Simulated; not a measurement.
Computed results, one entry a study.

```
! title: Stack of 1T-HgBr2 under 1T-TiS2, shifted by two thirds of the diagonal in a perpendicular field
! method: plane-wave DFT, LDA, built-in PAW (and 3 further levels or steps)
! program: unnamed code
! settings of one run: cutoff 420 eV, 18×18×1 k-mesh, smearing width 0.05 eV, 2 layers, stack of 1T-HgBr2 under 1T-TiS2, shifted by two thirds of the diagonal, PAW set soft 2
! cost: 11 runs, 6.5 min in all on 4 threads of Arm Neoverse V2, shared host (the runs of this entry)
! notes: The program’s warnings: xc potential rough in thin density. Semilocal functionals give gaps that are too small, and excitons are not included. The field series itself is without spin-orbit coupling.
! gap without field: 0.481 eV
! ionisation energy, upper face: 6.34 eV
! electron affinity, upper face: 5.86 eV
! step between the vacuum levels: 0.194 eV
! equivalent conductor thickness, atoms held: 10.6 Å
! largest split over 2k that stays linear in k at 0 V/Å: 0.278 eV Å
! largest split over 2k that stays linear in k at 0.1 V/Å: 0.165 eV Å
CELL_PARAMETERS angstrom
3.56053 0.00000 0.00000
-1.78027 3.08351 0.00000
0.00000 0.00000 27.56659
ATOMIC_POSITIONS crystal
Br 0.66667 0.33333 0.32648
Hg 0.00000 0.00000 0.39195
Br 0.33333 0.66667 0.45773
S 0.33333 0.66667 0.57880
Ti 0.66667 0.33333 0.62623
S 0.00000 0.00000 0.67352
```

[Logs are printed without paths, hosts, clocks, repeated set-up lines and the standing remarks that a program may print on its own settings, such as how far it seeks lower states.]

[Hosts, paths, dates, database ids (printed as entryN), source tags and the programs' standing remarks are cut or masked in the printed files.]

[Maps of the electrostatic potential energy from the program leave out the sawtooth potential of an applied field or a dipole correction, so their vacuum need not be flat; planar profiles and work functions include it.]
